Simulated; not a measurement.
# The germanene bilayer (AB) between two gates

Aim: screening and gap of the neutral germanene bilayer (AB) between oppositely charged gates.

Calculated with an electronic-structure code; plane-wave DFT, PBE-D3(BJ), built-in PAW.

This is a report of a sequence of runs, with most program output left out.

**1. Set-up**

The cell holds 4 atoms: 4 Ge. Cell: a = 4.060 Å, b = 4.060 Å, c = 22.380 Å, α = 90.0°, β = 90.0°, γ = 120.0°. Regions: layer 1: germanene, 2 atoms (2 Ge); layer 2: germanene, 2 atoms (2 Ge). Vacuum lies along c.

**2. Relaxing the slab**

The starting cell is a guess, so the in-plane lattice and the atoms are relaxed first, with the slab cut off from its images along the normal. The program lengthens the vector along the normal by itself, so c and the volume that it reports differ from the typed ones.

Contents of input.yaml:

```yaml
crystal:
  lattice:
    - [4.06, 0.0, 0.0]
    - [-2.03, 3.5160631394, 0.0]
    - [0.0, 0.0, 22.38]
  atoms:
    - { symbol: Ge, position: [0.6666666667, 0.3333333333, 0.4021447721] }
    - { symbol: Ge, position: [0.3333333333, 0.6666666667, 0.4329758713] }
    - { symbol: Ge, position: [0.0, 0.0, 0.5670241287] }
    - { symbol: Ge, position: [0.6666666667, 0.3333333333, 0.5978552279] }
  periodic: [true, true, false]
kpoints:
  mp_grid: { grid: [12, 12, 1] }
hamiltonian:
  xc: pbe
  dispersion: d3bj
scf:
  occupations: { method: fermi_dirac, width: 0.05 }
  convergence: { dr2_threshold: 1.0e-09 }
relax:
  f_tol: 0.004
  max_steps: 90
  cell: {}
output:
  write_potential: true
  write_density: true
  volumetric_format: npy
```

On the command line:

```
dft run input.yaml --threads 4 --pin off --max-ram 6144MiB --backend cpu --events-out ev --progress --plain --runs-dir out
```

The job ended after 40 s (4 threads of Arm Neoverse V1, shared host; peak memory 0.92 GiB).

Step by step:

```
step  energy less that of the first step (eV)  largest force component (eV/Å)  volume (Å³)
   1                                   0.0000                          0.0911       464.80
   2                                  -0.0113                          0.0900       454.46
   3                                  -0.0068                          0.2029       446.61
   4                                  -0.0248                          0.0071       454.02
   5                                  -0.0216                          0.0554       448.35
   6                                  -0.0251                          0.0013       452.86
  7*                                  -0.0247                          0.0013       452.86
```

Relaxation steps marked * repeat the geometry before them on a plane-wave basis chosen anew for their cell, so energy and pressure can jump there. Relaxation steps 3, 5 were tried and not accepted.

Forces are held to the 12 operations that the run works with; a distortion that breaks them can't arise in this run.

```
cell as run  before  after  change
      a (Å)   4.060  4.008  -1.3 %
      b (Å)   4.060  4.008  -1.3 %
```

The atoms that moved most (Å, along periodic axes as changes of fractional coordinates times the final cell, across vacuum about the mean position):

```
atom     dx     dy      dz  length
 Ge3  0.000  0.000  -0.094   0.094
 Ge2  0.000  0.000   0.094   0.094
 Ge1  0.000  0.000   0.048   0.048
 Ge4  0.000  0.000  -0.048   0.048
```

Final coordinates:

```cif
data_structure
_symmetry_space_group_name_H-M 'P 1'
_symmetry_Int_Tables_number 1
_cell_length_a 4.0075
_cell_length_b 4.0075
_cell_length_c 32.5600
_cell_angle_alpha 90.000
_cell_angle_beta 90.000
_cell_angle_gamma 120.000
_cell_volume 452.86
loop_
_atom_site_label
_atom_site_type_symbol
_atom_site_fract_x
_atom_site_fract_y
_atom_site_fract_z
_atom_site_occupancy
Ge1 Ge 0.66667 0.33333 0.27788 1
Ge2 Ge 0.33333 0.66667 0.30049 1
Ge3 Ge 0.00000 0.00000 0.38685 1
Ge4 Ge 0.66667 0.33333 0.40947 1
```

This step gave:

| Property | Result |
| --- | --- |
| energy at zero smearing | -17178.9747 eV |

The lattice constant a goes from 4.060 to 4.008 Å.

**3. Gated layer, displacement field 0**

The slab is cut off from its images along the normal. Two sheets of opposite charge stand for the gates, so the stack stays neutral in a displacement field; barriers ahead of the sheets keep electrons from leaking to them. The uncharged case sets the zero.

The cell differs from the one that the last finished run ended in (c 32.560 → 38.684 Å).

Contents of input.yaml:

```yaml
crystal:
  lattice:
    - [4.0075073899, 0.0, 0.0]
    - [-2.0037536949, 3.4706032055, 0.0]
    - [0.0, 0.0, 38.6843774425]
  atoms:
    - { symbol: Ge, position: [0.6666666667, 0.3333333333, 0.4446239319] }
    - { symbol: Ge, position: [0.3333333333, 0.6666666667, 0.4636562116] }
    - { symbol: Ge, position: [0.0, 0.0, 0.5363437884] }
    - { symbol: Ge, position: [0.6666666667, 0.3333333333, 0.5553760681] }
  periodic: [true, true, false]
  symmetry: { detect: true }
kpoints:
  mp_grid: { grid: [42, 42, 1] }
  band_path:
    path: [[0, 0, 0], [0.5, 0, 0], [0.33333333, 0.33333333, 0], [0, 0, 0]]
    npoints: 16
hamiltonian:
  xc: pbe
  dispersion: d3bj
scf:
  occupations: { method: fermi_dirac, width: 0.05 }
  convergence: { dr2_threshold: 1.0e-10 }
output:
  forces: true
  eigenvalues: true
  dos: { projected: true, e_range: [-3, 3], de: 0.01 }
  write_potential: true
  write_density: true
  volumetric_format: npy
  elf: true
external_charges:
  - { charge: 0, barrier: 10, axis: 3, height: 25.984, sigma: 0.25 }
  - { charge: 0, barrier: 10, axis: 3, height: 12.7, sigma: 0.25 }
```

Run time: 2.1 min. Hardware: 4 threads; peak memory 2.3 GiB.

This step gave:

- energy at zero smearing: -17178.9743 eV
- potential beyond the upper barrier and gate, less the barrier, from the Fermi level: 4.522 eV

Running mean over a fixed 2.7 Å (it still follows the layers) of the planar mean; beyond a gate it holds the 10 eV model barrier. Electron's electrostatic potential energy less the Fermi level against z:

```
z (Å)  electron's electrostatic potential energy less the Fermi level (eV)
    4                                                                 14.5
    5                                                                 14.5
    6                                                                 14.5
    7                                                                 14.5
    8                                                                 14.5
    9                                                                 14.5
   10                                                                 14.5
   11                                                                 14.5
   12                                                                 12.1
   13                                                                 8.42
   14                                                                 4.98
   15                                                                 4.02
   16                                                                0.691
   17                                                                -3.88
   18                                                                -4.29
   19                                                                -1.47
   20                                                                -2.33
   21                                                                -4.67
   22                                                                -2.76
   23                                                                 2.16
   24                                                                 4.31
   25                                                                 5.92
   26                                                                 9.58
   27                                                                 13.2
   28                                                                 14.5
   29                                                                 14.5
   30                                                                 14.5
   31                                                                 14.5
   32                                                                 14.5
   33                                                                 14.5
   34                                                                 14.5
   35                                                                 14.5
```

The density of states has structure finer than the step of the table below, so its rows give means over 0.2 eV, whole bins alone (the curve runs from -3 to 1.99 eV). Peaks (eV: height): -2.85: 5.28, -2.71: 4.47, -2.01: 4.50, -1.27: 4.49, -1.23: 4.24, -0.79: 4.37, 0.44: 4.59.

Density of states against energy, zero at the Fermi level; means over each step:

```
energy (eV)  density of states (states/eV a cell)
       -2.8                                  4.11
       -2.6                                  2.20
       -2.4                                  1.56
       -2.2                                  2.25
       -2.0                                  3.04
       -1.8                                  2.83
       -1.6                                  2.53
       -1.4                                  1.93
       -1.2                                  3.08
       -1.0                                  2.78
       -0.8                                  3.57
       -0.6                                  2.48
       -0.4                                  1.83
       -0.2                                 0.832
        0.0                                 0.304
        0.2                                  1.14
        0.4                                  2.45
        0.6                                  1.56
        0.8                                  1.23
        1.0                                  1.99
        1.2                                  2.22
        1.4                                  1.81
        1.6                                  1.74
        1.8                                  1.91
```

Projected DOS per atom over height of the atomic layer and energy from the Fermi level. Layers: Ge Ge Ge Ge from below.

Ten even steps from '0' (0.08 states/eV) to '9' (0.86 states/eV), each cell a mean:
```
7557
5335
5335
6556
5445
3223
8338
5225
0000
0110
4554
6776
9999
9669
8668
6556
8778
8888
5555
3443
7997
7997
```
Columns: height of the atomic layer (Å) from 17.2 to 21.5 (not evenly spaced); rows upwards: energy from the Fermi level (eV) from -2.98 to 1.97.

The electronic bands at the labelled points (eV, zero at the Fermi level):

```
  point  band 25  band 26  band 27  band 28  band 29  band 30  band 31  band 32
      Γ    -0.34    -0.34    -0.30    -0.30     0.62     1.06     2.13     3.59
halfway    -2.93    -1.46    -1.17    -1.07     1.29     1.97     2.28     3.55
      M    -2.11    -1.89    -1.67    -0.92     0.15     0.89     1.92     2.62
halfway    -3.30    -2.88    -1.26    -0.70     0.46     1.01     3.50     3.64
      K    -3.75    -3.75    -0.67    -0.11    -0.11     0.55     4.80     4.80
halfway    -2.79    -2.16    -1.89    -0.94     1.78     2.13     3.31     3.81
      Γ    -0.34    -0.34    -0.30    -0.30     0.62     1.06     2.13     3.59
```

ELF in the ca plane at fractional y = 0.333, with atoms of Ge within 0.2 Å of it. It is the smooth field of the valence electrons, not physical close to the nuclei.

Ten even steps from '0' (0.00) to '9' (0.64), each cell a mean:
```
00000000000012579888887411378888897521000000
00000000000024798755565311356655689742000000
00000000000125897410344211244311479852100000
00000000000126997311144200244211379963100000
00000000000025897521354211245311579852100000
00000000000014799765676311367656799741000000
00000000000002468888987411478988887420000000
00000000000000135678887522478887653200000000
00000000000000012356677522577665321000000000
00000000000000012356677522577665421000000000
00000000000001235788887522478888754210000000
```
Columns run along c (16.0 Å, from fractional 0.27 to 0.68 of the cell), rows up along a (4.0 Å). Atoms in or near the plane, at fractional coordinates: Ge at (0.44, 0.67), Ge at (0.56, 0.67).

Electrostatic potential energy in the ca plane at fractional y = 0.333, with atoms of Ge within 0.2 Å of it. With pseudopotentials it is smooth inside the atoms' cores, unlike the true potential.

Ten even steps from '0' (-37 eV) to '9' (10 eV), each cell a mean:
```
99999998777777777655667777776655677777777789
99999998777777776311357777775311367777777789
99999998777777775100036777764000046777777789
99999998777777764000036777763000046777777789
99999998777777775100046777764100157777777789
99999998777777776422367777776422467777777789
99999998777777777665667777776656677777777789
99999998777777777776667777776667777777777789
99999998777777777776666777766667777777777789
99999998777777777776666777766667777777777789
99999998777777777776667777776667777777777789
```
Columns run along c (16.0 Å, from fractional 0.27 to 0.68 of the cell; values clipped at the 3rd and 97th percentile), rows up along a (4.0 Å). Atoms in or near the plane, at fractional coordinates: Ge at (0.44, 0.67), Ge at (0.56, 0.67).

Valence density in the ca plane at fractional y = 0.333, with atoms of Ge within 0.2 Å of it. It is the smooth field of the valence electrons, not physical close to the nuclei.

Values in e/Å³, 6 rows by 16 columns, each cell a mean:
```
 0  0  0  0  0  0  0  0  0  0  0  1  0  0  0  0
 0  0  0  0  0  0 10  7  0  0  2 15  0  0  0  0
 0  0  0  0  0  0  5  4  0  0  1  7  0  0  0  0
 0  0  0  0  0  0  0  0  0  0  0  0  0  0  0  0
 0  0  0  0  0  0  0  0  0  0  0  0  0  0  0  0
 0  0  0  0  0  0  0  0  0  0  0  0  0  0  0  0
```
Columns run along c (16.0 Å, from fractional 0.27 to 0.68 of the cell), rows up along a (4.0 Å). Atoms in or near the plane, at fractional coordinates: Ge at (0.44, 0.67), Ge at (0.56, 0.67).

There is no gap.

**4. Gated layer, displacement field 0.543 V/nm**

input.yaml, as its differences from that of step 3:

```diff
@@ -26,3 +26,2 @@
   eigenvalues: true
-  dos: { projected: true, e_range: [-3, 3], de: 0.01 }
   write_potential: true
@@ -30,5 +29,6 @@
   volumetric_format: npy
-  elf: true
 external_charges:
   - { charge: 0, barrier: 10, axis: 3, height: 25.984, sigma: 0.25 }
+  - { charge: -0.004173, axis: 3, height: 27.484, sigma: 0.5 }
   - { charge: 0, barrier: 10, axis: 3, height: 12.7, sigma: 0.25 }
+  - { charge: 0.004173, axis: 3, height: 11.2, sigma: 0.5 }
```

Run time: 2.2 min. Hardware: 4 threads; peak memory 2.3 GiB; 8.9 min of CPU time.

This step gave:

- energy at zero smearing: -17178.9733 eV
- potential beyond the upper barrier and gate, less the barrier, from the Fermi level: 4.777 eV

The electronic bands at the labelled points (eV, zero at the Fermi level):

```
  point  band 25  band 26  band 27  band 28  band 29  band 30  band 31  band 32
      Γ    -0.34    -0.34    -0.30    -0.30     0.62     1.06     2.13     3.59
halfway    -2.93    -1.46    -1.17    -1.07     1.29     1.96     2.28     3.55
      M    -2.11    -1.89    -1.67    -0.92     0.15     0.89     1.92     2.62
halfway    -3.30    -2.88    -1.26    -0.70     0.46     1.01     3.50     3.64
      K    -3.76    -3.75    -0.67    -0.12    -0.11     0.55     4.79     4.81
halfway    -2.79    -2.16    -1.89    -0.94     1.78     2.13     3.31     3.81
      Γ    -0.34    -0.34    -0.30    -0.30     0.62     1.06     2.13     3.59
```

There is no gap.

Of the bands kept, 2 cross the Fermi level on this path.

**5. Gated layer, displacement field 1.09 V/nm**

input.yaml, as its differences from that of step 4:

```diff
@@ -31,4 +31,4 @@
   - { charge: 0, barrier: 10, axis: 3, height: 25.984, sigma: 0.25 }
-  - { charge: -0.004173, axis: 3, height: 27.484, sigma: 0.5 }
+  - { charge: -0.008345, axis: 3, height: 27.484, sigma: 0.5 }
   - { charge: 0, barrier: 10, axis: 3, height: 12.7, sigma: 0.25 }
-  - { charge: 0.004173, axis: 3, height: 11.2, sigma: 0.5 }
+  - { charge: 0.008345, axis: 3, height: 11.2, sigma: 0.5 }
```

The job ended after 2.3 min (4 threads; peak memory 2.3 GiB; 8.9 min of CPU time).

The electronic bands at the labelled points (eV, zero at the Fermi level):

```
  point  band 25  band 26  band 27  band 28  band 29  band 30  band 31  band 32
      Γ    -0.34    -0.34    -0.30    -0.30     0.62     1.06     2.13     3.59
halfway    -2.93    -1.46    -1.17    -1.07     1.29     1.96     2.28     3.55
      M    -2.11    -1.89    -1.67    -0.92     0.15     0.89     1.92     2.62
halfway    -3.30    -2.88    -1.26    -0.70     0.46     1.01     3.50     3.64
      K    -3.76    -3.75    -0.67    -0.12    -0.11     0.55     4.78     4.82
halfway    -2.79    -2.17    -1.89    -0.94     1.78     2.13     3.31     3.81
      Γ    -0.34    -0.34    -0.30    -0.30     0.62     1.06     2.13     3.59
```

There is no gap.

Of the bands kept, 2 cross the Fermi level on this path.

(Continued in part 2 of 2.)

[Logs are printed without paths, hosts, clocks, repeated set-up lines and the standing remarks that a program may print on its own settings, such as how far it seeks lower states.]

[Hosts, paths, dates, database ids (printed as entryN), source tags and the programs' standing remarks are cut or masked in the printed files.]

[Maps of the electrostatic potential energy from the program leave out the sawtooth potential of an applied field or a dipole correction, so their vacuum need not be flat; planar profiles and work functions include it.]
